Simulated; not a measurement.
# Cooling Bi6.2O65.6Te28.1 (96 atoms) from the melt by DFT dynamics, part 2 of 5

Wanted: the structure of Bi6.2O65.6Te28.1 (96 atoms) in the melt and after a fast quench.

Kohn-Sham DFT, PBE+D3(BJ), PAW (set soft_2), plane waves.

The cell: 6 Bi, 63 O and 27 Te. Only the Γ point is sampled, in a cell whose shortest periodic width is 12 Å. No spin–orbit coupling is included.

So far. Step 3 (Melting at 1800 K): Over the second half of 760 fs the temperature averages 1946 K with swings of 232 K r.m.s. From first frame to last O has the largest mean square displacement, 6.1 Å² at the end; the farthest move is 4.80 Å. By the end of the lags followed (0.38 ps), the least mobile element has a mean square displacement of 0.77 Å², too little over such short lags to show that the memory of the start is lost. The run spans 0.76 ps, too short for its means to be equilibrium values.

### Step 4. Liquid at 1350 K

The hot cell is sampled with a Nosé–Hoover thermostat, which disturbs diffusion little, and with stress on.

Input file input.yaml:

```yaml
crystal:
  lattice:
    - [11.7445, 0.0, 0.0]
    - [0.0, 11.7445, 0.0]
    - [0.0, 0.0, 11.7445]
  atoms:
    - { symbol: Bi, position: [0.50884, 0.85963, 0.88916] }
    - { symbol: Bi, position: [0.04833, 0.67118, 0.34811] }
    - { symbol: Bi, position: [0.3209, 0.36988, 0.09117] }
    - { symbol: Bi, position: [0.27377, 0.80663, 0.11401] }
    [... 86 atom lines left out ...]
    - { symbol: Te, position: [0.60549, 0.5297, 0.30644] }
    - { symbol: Te, position: [0.09916, 0.41242, 0.50139] }
    - { symbol: Te, position: [0.48065, 0.68524, 0.63869] }
    - { symbol: Te, position: [0.81132, 0.28876, 0.57389] }
    - { symbol: Te, position: [0.90434, 0.66589, 0.8039] }
    - { symbol: Te, position: [0.49822, 0.14631, 0.84696] }
kpoints:
  mp_grid: { grid: [1, 1, 1] }
hamiltonian:
  xc: pbe
  dispersion: d3bj
scf:
  occupations: { method: fermi_dirac, width: 0.116 }
output:
  forces: true
  stress: true
md:
  timestep: 2
  n_steps: 310
  ensemble: nvt_nose_hoover
  temperature: 1350
  initial_velocities: maxwell_boltzmann
  seed: 1505
```

Command:

```sh
$ dft run input.yaml --threads 32 --pin off --max-ram 92160MiB --backend cuda --events-out ev --progress --plain --runs-dir out --max-vram 78GiB
```

Numbers of over 12 decimals in the logs are rounded to 6 here.

The program printed:

```text
[...]
Warning: output.stress: scf.convergence.dr2_threshold = 9.6e-8 eV (the default of an md: trajectory) is looser than the 9.6e-9 eV advised for a printed stress (1e-10 eV for each atom of the cell: 96). What an SCF threshold leaves in a stress goes as its square root, and in the free energy as the threshold itself, and one threshold admits the most on a small cell: [...]
[...]
Crystal: 96 atoms, lattice volume = 1619.957 Å³
Basis set: ecut = 420 eV, 31559 PW (Γ), exchange–correlation on 160×160×160 points (8 copies of the dense FFT grid, shifted against one another)
Bands: 549, of which v1, the nominal top of the filled ones, is band 450 counted from 1 (449 counted from 0)
Symmetry: 1 space group operations
k-points: 1
[...]
SCF iter   1: F=—  HF=-298506.609874 eV  |F-HF|=—  |Δ(HF+E_count)|=         —  Δρ=8.07e-3  dr2=1.73e0  ethr=1.77e-3  ⟨swp⟩=6.0  Hψ=2289  notcnv=0  defer=6
[...]
SCF iter   2: F=—  HF=-298507.267799 eV  |F-HF|=—  |Δ(HF+E_count)|=   6.58e-1  Δρ=1.50e-2  dr2=7.08e0  ethr=1.92e-4  ⟨swp⟩=3.0  Hψ=1552  notcnv=0  defer=49  recentre
[...]
SCF 1 converged in 23 iterations: F = -298506.345286 eV  dr2 = 9.43e-8
[...]
md step    20: t =    40.00 fs  T =  1603.2 K  F+E_penalty+E_count = -298509.91307261 eV  E_kin = 19.686992 eV  conserved = -298489.78599949 eV  P_inst = 4.1549 GPa  (18 SCF iters)
[... from here on, the SCF cycles and remarks between the steps are left out ...]
md step    52: t =   104.00 fs  T =  1470.5 K  F+E_penalty+E_count = -298510.84207441 eV  E_kin = 18.056948 eV  conserved = -298489.79932359 eV  P_inst = 3.3211 GPa  (7 SCF iters)
md step    84: t =   168.00 fs  T =  1425.3 K  F+E_penalty+E_count = -298512.08133587 eV  E_kin = 17.502460 eV  conserved = -298489.79300495 eV  P_inst = 3.1384 GPa  (7 SCF iters)
md step   116: t =   232.00 fs  T =  1441.0 K  F+E_penalty+E_count = -298513.46444081 eV  E_kin = 17.695016 eV  conserved = -298489.81012445 eV  P_inst = 3.3068 GPa  (9 SCF iters)
md step   148: t =   296.00 fs  T =  1290.6 K  F+E_penalty+E_count = -298512.76956570 eV  E_kin = 15.847884 eV  conserved = -298489.79591023 eV  P_inst = 2.7395 GPa  (10 SCF iters)
md step   180: t =   360.00 fs  T =  1336.1 K  F+E_penalty+E_count = -298514.09331586 eV  E_kin = 16.407461 eV  conserved = -298489.80639970 eV  P_inst = 3.0508 GPa  (21 SCF iters)
md step   212: t =   424.00 fs  T =  1442.3 K  F+E_penalty+E_count = -298516.22109739 eV  E_kin = 17.711584 eV  conserved = -298489.80958618 eV  P_inst = 5.2150 GPa  (8 SCF iters)
md step   244: t =   488.00 fs  T =  1371.3 K  F+E_penalty+E_count = -298517.63864196 eV  E_kin = 16.839575 eV  conserved = -298489.81319349 eV  P_inst = 2.4460 GPa  (10 SCF iters)
md step   264: t =   528.00 fs  T =  1296.6 K  F+E_penalty+E_count = -298517.83098003 eV  E_kin = 15.922261 eV  conserved = -298489.80981427 eV  P_inst = 2.2616 GPa  (8 SCF iters)
md step   268: t =   536.00 fs  T =  1313.1 K  F+E_penalty+E_count = -298518.16381753 eV  E_kin = 16.125063 eV  conserved = -298489.81002984 eV  P_inst = 1.9775 GPa  (8 SCF iters)
md step   272: t =   544.00 fs  T =  1340.0 K  F+E_penalty+E_count = -298518.60605187 eV  E_kin = 16.455212 eV  conserved = -298489.81135203 eV  P_inst = 1.3478 GPa  (8 SCF iters)
md step   276: t =   552.00 fs  T =  1338.4 K  F+E_penalty+E_count = -298518.68333959 eV  E_kin = 16.434859 eV  conserved = -298489.81244806 eV  P_inst = 1.2233 GPa  (8 SCF iters)
md step   280: t =   560.00 fs  T =  1296.6 K  F+E_penalty+E_count = -298518.25141995 eV  E_kin = 15.921971 eV  conserved = -298489.81236036 eV  P_inst = 1.6656 GPa  (12 SCF iters)
md step   284: t =   568.00 fs  T =  1225.5 K  F+E_penalty+E_count = -298517.43799454 eV  E_kin = 15.049238 eV  conserved = -298489.81093200 eV  P_inst = 2.1645 GPa  (6 SCF iters)
md step   288: t =   576.00 fs  T =  1184.7 K  F+E_penalty+E_count = -298516.96290906 eV  E_kin = 14.548219 eV  conserved = -298489.80213805 eV  P_inst = 2.5677 GPa  (6 SCF iters)
md step   292: t =   584.00 fs  T =  1304.9 K  F+E_penalty+E_count = -298518.45818984 eV  E_kin = 16.023441 eV  conserved = -298489.81072263 eV  P_inst = 2.4604 GPa  (8 SCF iters)
md step   296: t =   592.00 fs  T =  1428.1 K  F+E_penalty+E_count = -298519.98799100 eV  E_kin = 17.536638 eV  conserved = -298489.82223893 eV  P_inst = 2.0682 GPa  (10 SCF iters)
md step   300: t =   600.00 fs  T =  1370.6 K  F+E_penalty+E_count = -298519.28490618 eV  E_kin = 16.830642 eV  conserved = -298489.81101934 eV  P_inst = 2.0693 GPa  (17 SCF iters)
md step   304: t =   608.00 fs  T =  1296.7 K  F+E_penalty+E_count = -298518.38892906 eV  E_kin = 15.922795 eV  conserved = -298489.80770104 eV  P_inst = 2.0739 GPa  (8 SCF iters)
md step   308: t =   616.00 fs  T =  1291.4 K  F+E_penalty+E_count = -298518.33938681 eV  E_kin = 15.858226 eV  conserved = -298489.81579854 eV  P_inst = 1.8589 GPa  (10 SCF iters)
md step   309: t =   618.00 fs  T =  1285.9 K  F+E_penalty+E_count = -298518.27072975 eV  E_kin = 15.789968 eV  conserved = -298489.81509873 eV  P_inst = 1.8272 GPa  (8 SCF iters)
md step   310: t =   620.00 fs  T =  1276.0 K  F+E_penalty+E_count = -298518.14781062 eV  E_kin = 15.669453 eV  conserved = -298489.81299943 eV  P_inst = 1.8130 GPa  (16 SCF iters)
SCF converged after 16 iterations
Free energy (F): -298518.147811 eV
[...]
Internal energy: -298517.800884 eV  (E = F + TS)
E sigma→0 (E₀):  -298517.974347 eV
Entropy (-TS):   -0.346927 eV (-3.614 meV/atom)
Fermi energy:    8.238448 eV
[...]
--- Forces (eV/Å), atoms counted from 1 ---
[... 96 lines of forces left out ...]
  max |Σ_I F_I| component: 4.38e-5 eV/Å
--- Stress (GPa, compression-positive) ---
       -0.088781       0.147905       1.359793
        0.147904      -0.288749      -0.947688
        1.359793      -0.947688       2.684479
  P = ⅓ Tr σ = 0.7690 GPa (7.690 kbar)
--- MD trajectory: 310 steps, t = 0.0 → 620.0 fs ---
[...]
conserved energy: peak-to-peak 5.785e-2 eV (6.026e-4 eV/atom) over 620.0 fs
```

The job ended after 3.6 min (1 × NVIDIA GB200 with 32 threads of Arm Neoverse V2, shared host; peak memory 1.6 GiB).

That memory is the host's.

The program notes that the SCF threshold is loose for the stress.

Rows from the run:

| time (fs) | T (K) | potential (meV/atom) | conserved (meV/atom) |
| --- | --- | --- | --- |
| 0.0 | 1350 | 0.0 | 0.00 |
| 40.0 | 1603 | -37.2 | -0.19 |
| 88.0 | 1257 | -13.2 | 0.01 |
| 128.0 | 1566 | -67.4 | -0.31 |
| 176.0 | 1502 | -71.3 | -0.36 |
| 216.0 | 1312 | -54.9 | -0.28 |
| 256.0 | 1363 | -68.3 | -0.20 |
| 304.0 | 1328 | -73.0 | -0.30 |
| 344.0 | 1308 | -76.0 | -0.43 |
| 384.0 | 1427 | -94.2 | -0.40 |
| 424.0 | 1442 | -102.9 | -0.44 |
| 456.0 | 1511 | -121.5 | -0.41 |
| 504.0 | 1197 | -101.2 | -0.33 |
| 536.0 | 1313 | -123.1 | -0.44 |
| 584.0 | 1305 | -126.2 | -0.45 |
| 620.0 | 1276 | -122.9 | -0.47 |

Mean square displacement from the first frame to the last: Bi 0.70 Å², O 2.5 Å², Te 0.77 Å².

Mean square displacement against time lag:

| time lag (fs) | Bi (Å²) | O (Å²) | Te (Å²) |
| --- | --- | --- | --- |
| 2 | 7.2e-5 | 8.8e-4 | 1.1e-4 |
| 14 | 0.00350 | 0.0396 | 0.00527 |
| 26 | 0.0118 | 0.112 | 0.0172 |
| 40 | 0.0269 | 0.199 | 0.0374 |
| 52 | 0.0437 | 0.265 | 0.0587 |
| 66 | 0.0669 | 0.341 | 0.0867 |
| 78 | 0.0888 | 0.403 | 0.112 |
| 90 | 0.112 | 0.458 | 0.139 |
| 104 | 0.140 | 0.517 | 0.170 |
| 116 | 0.164 | 0.569 | 0.197 |
| 130 | 0.193 | 0.632 | 0.228 |
| 142 | 0.218 | 0.687 | 0.254 |
| 156 | 0.247 | 0.751 | 0.283 |
| 168 | 0.272 | 0.806 | 0.307 |
| 180 | 0.295 | 0.858 | 0.329 |
| 194 | 0.321 | 0.917 | 0.354 |
| 206 | 0.341 | 0.966 | 0.373 |
| 220 | 0.363 | 1.02 | 0.394 |
| 232 | 0.380 | 1.07 | 0.411 |
| 244 | 0.397 | 1.11 | 0.427 |
| 258 | 0.414 | 1.17 | 0.446 |
| 270 | 0.428 | 1.21 | 0.462 |
| 284 | 0.444 | 1.26 | 0.479 |
| 296 | 0.456 | 1.30 | 0.495 |
| 310 | 0.468 | 1.34 | 0.512 |

Over the second half of 620 fs the temperature averages 1351 K with swings of 94 K r.m.s. The conserved energy stays within 0.60 meV/atom, peak to peak. From first frame to last O has the largest mean square displacement, 2.5 Å² at the end; the farthest move is 4.16 Å. By the end of the lags followed (0.31 ps), the least mobile element has a mean square displacement of 0.47 Å², too little over such short lags to show that the memory of the start is lost. The potential energy still drifts by -26 meV/atom between the last two quarters, so the cell isn't at equilibrium and its averages are those of a relaxing fluid. The run spans 0.62 ps, too short for its means to be equilibrium values.

### Step 5. Local order late in the run

The g(r) is a mean over the second half; what follows it is taken at the last frame.

Density 5.85 g/cm³, 16.87 Å³ an atom.

Mean of 13 frames. g(r), total and by pair (bins of 0.2 Å):

| r (Å) | total | O-O | O-Te | O-Bi | Te-Te | Te-Bi | Bi-Bi |
| --- | --- | --- | --- | --- | --- | --- | --- |
| 1.30 | 0.04 | 0.10 | 0.00 | 0.00 | 0.00 | 0.00 | 0.00 |
| 1.50 | 0.03 | 0.07 | 0.00 | 0.00 | 0.00 | 0.00 | 0.00 |
| 1.70 | 0.14 | 0.00 | 0.38 | 0.00 | 0.00 | 0.00 | 0.00 |
| 1.90 | 1.70 | 0.00 | 4.61 | 0.03 | 0.00 | 0.00 | 0.00 |
| 2.10 | 1.19 | 0.01 | 2.80 | 1.90 | 0.00 | 0.00 | 0.00 |
| 2.30 | 0.73 | 0.14 | 1.02 | 3.58 | 0.00 | 0.00 | 0.00 |
| 2.50 | 0.87 | 0.96 | 0.71 | 2.40 | 0.00 | 0.00 | 0.00 |
| 2.70 | 1.12 | 1.70 | 0.73 | 1.42 | 0.00 | 0.00 | 0.00 |
| 2.90 | 1.22 | 2.06 | 0.65 | 0.86 | 0.26 | 0.00 | 0.00 |
| 3.10 | 0.97 | 1.53 | 0.59 | 0.55 | 0.38 | 0.31 | 0.00 |
| 3.30 | 0.94 | 1.17 | 0.64 | 0.63 | 1.29 | 1.47 | 0.00 |
| 3.50 | 0.92 | 0.95 | 0.65 | 0.71 | 1.94 | 1.77 | 0.00 |
| 3.70 | 0.91 | 0.79 | 0.72 | 0.61 | 2.32 | 1.87 | 0.82 |
| 3.90 | 0.95 | 0.74 | 0.90 | 0.80 | 1.79 | 2.29 | 1.09 |
| 4.10 | 0.96 | 0.79 | 1.10 | 0.71 | 1.05 | 2.05 | 0.83 |
| 4.30 | 1.00 | 0.93 | 1.06 | 0.88 | 1.20 | 0.94 | 2.96 |
| 4.50 | 1.10 | 1.02 | 1.25 | 0.97 | 0.96 | 0.91 | 3.83 |
| 4.70 | 1.11 | 1.05 | 1.27 | 1.29 | 0.82 | 0.43 | 1.75 |
| 4.90 | 0.99 | 0.95 | 1.08 | 1.20 | 0.69 | 0.76 | 0.69 |
| 5.10 | 1.02 | 1.02 | 1.07 | 1.08 | 0.79 | 0.92 | 1.26 |
| 5.30 | 1.03 | 1.04 | 1.08 | 0.99 | 0.95 | 0.72 | 0.30 |
| 5.50 | 0.98 | 1.05 | 0.95 | 1.03 | 0.92 | 0.70 | 0.18 |
| 5.70 | 0.98 | 1.00 | 0.97 | 1.04 | 0.96 | 0.82 | 0.34 |

Bonds by pair of elements; cutoffs follow the first minimum of g(r), held within bounds set by covalent radii, and pairs that aren't listed don't count as bonded:

| pair A-B | cutoff (Å) | bonds | mean length (Å) | spread (Å) | shortest (Å) | B about A | A about B |
| --- | --- | --- | --- | --- | --- | --- | --- |
| O-O | 1.49 | 1 | 1.33 | 0 | 1.33 | 0.032 | 0.032 |
| O-Te | 2.49 | 96 | 2.03 | 0.154 | 1.78 | 1.52 | 3.56 |
| O-Bi | 2.85 | 29 | 2.37 | 0.192 | 1.99 | 0.46 | 4.83 |
| Te-Te | 3.12 | 2 | 3.06 | 0.056 | 3.00 | 0.148 | 0.148 |

How many atoms have how many bonded neighbours:

| element | mean | 1 | 2 | 3 | 4 | 5 | 6 | 7 |
| --- | --- | --- | --- | --- | --- | --- | --- | --- |
| Bi | 4.83 | 0 | 0 | 0 | 3 | 2 | 0 | 1 |
| O | 2.02 | 10 | 42 | 11 | 0 | 0 | 0 | 0 |
| Te | 3.70 | 0 | 1 | 14 | 6 | 4 | 2 | 0 |

For some of the pairs, g(r) has its first main peak near 2.8 Å (O-O), 1.9 Å (O-Te), 2.4 Å (O-Bi), 3.7 Å (Te-Te) and 3.8 Å (Te-Bi). With the cutoffs above, 50 % of Bi atoms have 4, 67 % of O atoms have 2 and 52 % of Te atoms have 3 bonded neighbours. 1 O–O bond of about 1.33 Å is present, between the lengths in O2 and in peroxide; random starts, short melts and fast quenches favour such defects.

### Step 6. Quench from 1350 to 300 K

The set temperature is lowered linearly, to freeze the liquid.

Input file input.yaml:

```yaml
crystal:
  lattice:
    - [11.7445, 0.0, 0.0]
    - [0.0, 11.7445, 0.0]
    - [0.0, 0.0, 11.7445]
  atoms:
    - { symbol: Bi, position: [0.55708, 0.83, 0.88048] }
    - { symbol: Bi, position: [0.05116, 0.63262, 0.38361] }
    - { symbol: Bi, position: [0.38585, 0.36879, 0.07747] }
    - { symbol: Bi, position: [0.22373, 0.73214, 0.06513] }
    [... 86 atom lines left out ...]
    - { symbol: Te, position: [0.62001, 0.48575, 0.32479] }
    - { symbol: Te, position: [0.11706, 0.42326, 0.58361] }
    - { symbol: Te, position: [0.5222, 0.744, 0.57497] }
    - { symbol: Te, position: [0.81997, 0.27019, 0.61816] }
    - { symbol: Te, position: [0.93753, 0.68551, 0.7951] }
    - { symbol: Te, position: [0.51176, 0.19822, 0.88262] }
kpoints:
  mp_grid: { grid: [1, 1, 1] }
hamiltonian:
  xc: pbe
  dispersion: d3bj
scf:
  occupations: { method: fermi_dirac, width: 0.116 }
output:
  forces: true
md:
  timestep: 2
  n_steps: 1020
  ensemble: nvt_langevin
  temperature: 1350
  initial_velocities: maxwell_boltzmann
  seed: 3804
  temperature_schedule: [{ n_steps: 1020, end_temperature: 300.0 }]
```

The program printed:

```text
[...]
Crystal: 96 atoms, lattice volume = 1619.957 Å³
Basis set: ecut = 420 eV, 31559 PW (Γ), exchange–correlation on 160×160×160 points (8 copies of the dense FFT grid, shifted against one another)
Bands: 549, of which v1, the nominal top of the filled ones, is band 450 counted from 1 (449 counted from 0)
Symmetry: 1 space group operations
k-points: 1
[...]
SCF iter   1: F=—  HF=-298518.401069 eV  |F-HF|=—  |Δ(HF+E_count)|=         —  Δρ=9.67e-3  dr2=2.72e0  ethr=1.77e-3  ⟨swp⟩=6.0  Hψ=2219  notcnv=0  defer=5
[...]
SCF iter   2: F=—  HF=-298518.960374 eV  |F-HF|=—  |Δ(HF+E_count)|=   5.59e-1  Δρ=1.48e-2  dr2=7.95e0  ethr=3.03e-4  ⟨swp⟩=3.0  Hψ=1155  notcnv=0  defer=42  recentre
[...]
SCF iter  20: F=-298518.147741 eV  HF=-298518.147741 eV  |F-HF|=2.25e-8  |Δ(HF+E_count)|=   2.88e-8  Δρ=1.87e-6  dr2=5.05e-8  ethr=1.07e-11  ⟨swp⟩=3.0  Hψ=1288  notcnv=0
SCF 1 converged in 20 iterations: F = -298518.147741 eV  dr2 = 5.05e-8
[...]
md step     0: t =     0.00 fs  T =  1335.9 K (target 1350.0 K)  F+E_penalty+E_count = -298518.14774139 eV  E_kin = 16.577595 eV  (20 SCF iters)
[... from here on, the SCF cycles and remarks between the steps are left out ...]
md step    66: t =   132.00 fs  T =  1576.2 K (target 1282.6 K)  F+E_penalty+E_count = -298516.81750911 eV  E_kin = 19.559313 eV  (15 SCF iters)
md step   143: t =   286.00 fs  T =  1288.9 K (target 1203.3 K)  F+E_penalty+E_count = -298517.63735298 eV  E_kin = 15.993447 eV  (13 SCF iters)
md step   220: t =   440.00 fs  T =  1023.1 K (target 1124.0 K)  F+E_penalty+E_count = -298521.53339983 eV  E_kin = 12.695544 eV  (11 SCF iters)
md step   297: t =   594.00 fs  T =   985.5 K (target 1044.8 K)  F+E_penalty+E_count = -298524.49643606 eV  E_kin = 12.228985 eV  (9 SCF iters)
md step   374: t =   748.00 fs  T =   906.4 K (target 965.5 K)  F+E_penalty+E_count = -298525.09617488 eV  E_kin = 11.247281 eV  (9 SCF iters)
md step   451: t =   902.00 fs  T =   919.5 K (target 886.2 K)  F+E_penalty+E_count = -298526.68792661 eV  E_kin = 11.409905 eV  (9 SCF iters)
md step   528: t =  1056.00 fs  T =   802.2 K (target 807.0 K)  F+E_penalty+E_count = -298526.98563896 eV  E_kin = 9.954339 eV  (8 SCF iters)
md step   605: t =  1210.00 fs  T =   692.5 K (target 727.7 K)  F+E_penalty+E_count = -298528.08897234 eV  E_kin = 8.592686 eV  (8 SCF iters)
md step   682: t =  1364.00 fs  T =   670.6 K (target 648.5 K)  F+E_penalty+E_count = -298529.43055599 eV  E_kin = 8.321008 eV  (8 SCF iters)
md step   759: t =  1518.00 fs  T =   545.9 K (target 569.2 K)  F+E_penalty+E_count = -298529.81869066 eV  E_kin = 6.774072 eV  (8 SCF iters)
md step   825: t =  1650.00 fs  T =   599.6 K (target 501.2 K)  F+E_penalty+E_count = -298530.60129561 eV  E_kin = 7.440734 eV  (8 SCF iters)
md step   836: t =  1672.00 fs  T =   577.8 K (target 489.9 K)  F+E_penalty+E_count = -298530.62645540 eV  E_kin = 7.170274 eV  (8 SCF iters)
md step   847: t =  1694.00 fs  T =   474.0 K (target 478.6 K)  F+E_penalty+E_count = -298529.86996945 eV  E_kin = 5.881359 eV  (8 SCF iters)
md step   858: t =  1716.00 fs  T =   516.0 K (target 467.3 K)  F+E_penalty+E_count = -298530.18256284 eV  E_kin = 6.403195 eV  (8 SCF iters)
md step   869: t =  1738.00 fs  T =   572.1 K (target 456.0 K)  F+E_penalty+E_count = -298531.29759254 eV  E_kin = 7.099040 eV  (8 SCF iters)
md step   880: t =  1760.00 fs  T =   532.1 K (target 444.6 K)  F+E_penalty+E_count = -298531.50204335 eV  E_kin = 6.603373 eV  (10 SCF iters)
md step   891: t =  1782.00 fs  T =   508.7 K (target 433.3 K)  F+E_penalty+E_count = -298532.19129836 eV  E_kin = 6.312407 eV  (8 SCF iters)
md step   902: t =  1804.00 fs  T =   510.4 K (target 422.0 K)  F+E_penalty+E_count = -298533.07829442 eV  E_kin = 6.333789 eV  (7 SCF iters)
md step   913: t =  1826.00 fs  T =   465.2 K (target 410.7 K)  F+E_penalty+E_count = -298533.10021926 eV  E_kin = 5.772413 eV  (8 SCF iters)
md step   924: t =  1848.00 fs  T =   416.9 K (target 399.3 K)  F+E_penalty+E_count = -298533.53582315 eV  E_kin = 5.173626 eV  (8 SCF iters)
md step   935: t =  1870.00 fs  T =   421.1 K (target 388.0 K)  F+E_penalty+E_count = -298533.08034079 eV  E_kin = 5.224885 eV  (8 SCF iters)
md step   946: t =  1892.00 fs  T =   388.2 K (target 376.7 K)  F+E_penalty+E_count = -298532.45756109 eV  E_kin = 4.816749 eV  (8 SCF iters)
md step   957: t =  1914.00 fs  T =   434.4 K (target 365.4 K)  F+E_penalty+E_count = -298533.05346675 eV  E_kin = 5.390081 eV  (8 SCF iters)
md step   968: t =  1936.00 fs  T =   410.8 K (target 354.0 K)  F+E_penalty+E_count = -298533.20357931 eV  E_kin = 5.097229 eV  (8 SCF iters)
md step   979: t =  1958.00 fs  T =   391.1 K (target 342.7 K)  F+E_penalty+E_count = -298533.74560257 eV  E_kin = 4.853762 eV  (8 SCF iters)
md step   990: t =  1980.00 fs  T =   352.3 K (target 331.4 K)  F+E_penalty+E_count = -298533.60405817 eV  E_kin = 4.371715 eV  (10 SCF iters)
md step  1001: t =  2002.00 fs  T =   380.9 K (target 320.1 K)  F+E_penalty+E_count = -298533.95679302 eV  E_kin = 4.726148 eV  (7 SCF iters)
md step  1012: t =  2024.00 fs  T =   323.7 K (target 308.7 K)  F+E_penalty+E_count = -298533.40299573 eV  E_kin = 4.016750 eV  (7 SCF iters)
md step  1019: t =  2038.00 fs  T =   315.6 K (target 301.5 K)  F+E_penalty+E_count = -298533.50915390 eV  E_kin = 3.916314 eV  (8 SCF iters)
md step  1020: t =  2040.00 fs  T =   315.3 K (target 300.5 K)  F+E_penalty+E_count = -298533.61040189 eV  E_kin = 3.912291 eV  (10 SCF iters)
SCF converged after 10 iterations
Free energy (F): -298533.610402 eV
[...]
Internal energy: -298533.597765 eV  (E = F + TS)
E sigma→0 (E₀):  -298533.604084 eV
Entropy (-TS):   -0.012637 eV (-0.132 meV/atom)
Fermi energy:    8.349170 eV
[...]
--- Forces (eV/Å), atoms counted from 1 ---
[... 96 lines of forces left out ...]
  max |Σ_I F_I| component: 7.32e-5 eV/Å
--- MD trajectory: 1020 steps, t = 0.0 → 2040.0 fs ---
[...]
```

Elapsed: 11 min, on 1 × NVIDIA GB200 with 32 threads; peak memory 1.5 GiB.

That memory is the host's.

Rows from the run:

| time (fs) | T (K) | potential (meV/atom) |
| --- | --- | --- |
| 0.0 | 1336 | 0.0 |
| 154.0 | 1672 | 15.1 |
| 286.0 | 1289 | 5.3 |
| 418.0 | 1186 | -37.0 |
| 550.0 | 1110 | -79.9 |
| 682.0 | 1090 | -87.4 |
| 836.0 | 911 | -85.5 |
| 946.0 | 886 | -88.3 |
| 1100.0 | 770 | -94.5 |
| 1210.0 | 692 | -103.6 |
| 1364.0 | 671 | -117.5 |
| 1496.0 | 642 | -132.8 |
| 1628.0 | 640 | -132.3 |
| 1760.0 | 532 | -139.1 |
| 1892.0 | 388 | -149.1 |
| 2040.0 | 315 | -161.1 |

Mean square displacement at the end: Bi 0.36 Å², O 1.3 Å², Te 0.45 Å².

Potential energy along the quench, in blocks of steps:

| from (ps) | to (ps) | mean T (K) | potential energy (meV/atom, from the first step) |
| --- | --- | --- | --- |
| 0.00 | 0.15 | 1467 | 22.8 |
| 0.18 | 0.31 | 1357 | 7.3 |
| 0.33 | 0.46 | 1176 | -34.8 |
| 0.48 | 0.59 | 1082 | -62.3 |
| 0.62 | 0.75 | 1009 | -76.9 |
| 0.77 | 0.88 | 897 | -84.5 |
| 0.90 | 1.03 | 870 | -91.5 |
| 1.06 | 1.17 | 821 | -99.7 |
| 1.19 | 1.32 | 731 | -109.7 |
| 1.34 | 1.46 | 639 | -120.3 |
| 1.47 | 1.61 | 592 | -124.7 |
| 1.63 | 1.75 | 564 | -130.8 |
| 1.76 | 1.89 | 463 | -151.7 |
| 1.91 | 2.04 | 373 | -160.0 |

The set temperature runs from 1350 K to 300 K at 515 K/ps. The potential energy falls by 183 meV/atom from the first block (1467 K) to the last (373 K); harmonic vibrations alone would give 142 meV/atom, and the rest comes from structural change and anharmonicity.

[end of part 2 of 5]

[Logs are printed without paths, hosts, clocks, repeated set-up lines and the standing remarks that a program may print on its own settings, such as how far it seeks lower states.]

[Hosts, paths, dates, database ids (printed as entryN), source tags and the programs' standing remarks are cut or masked in the printed files.]
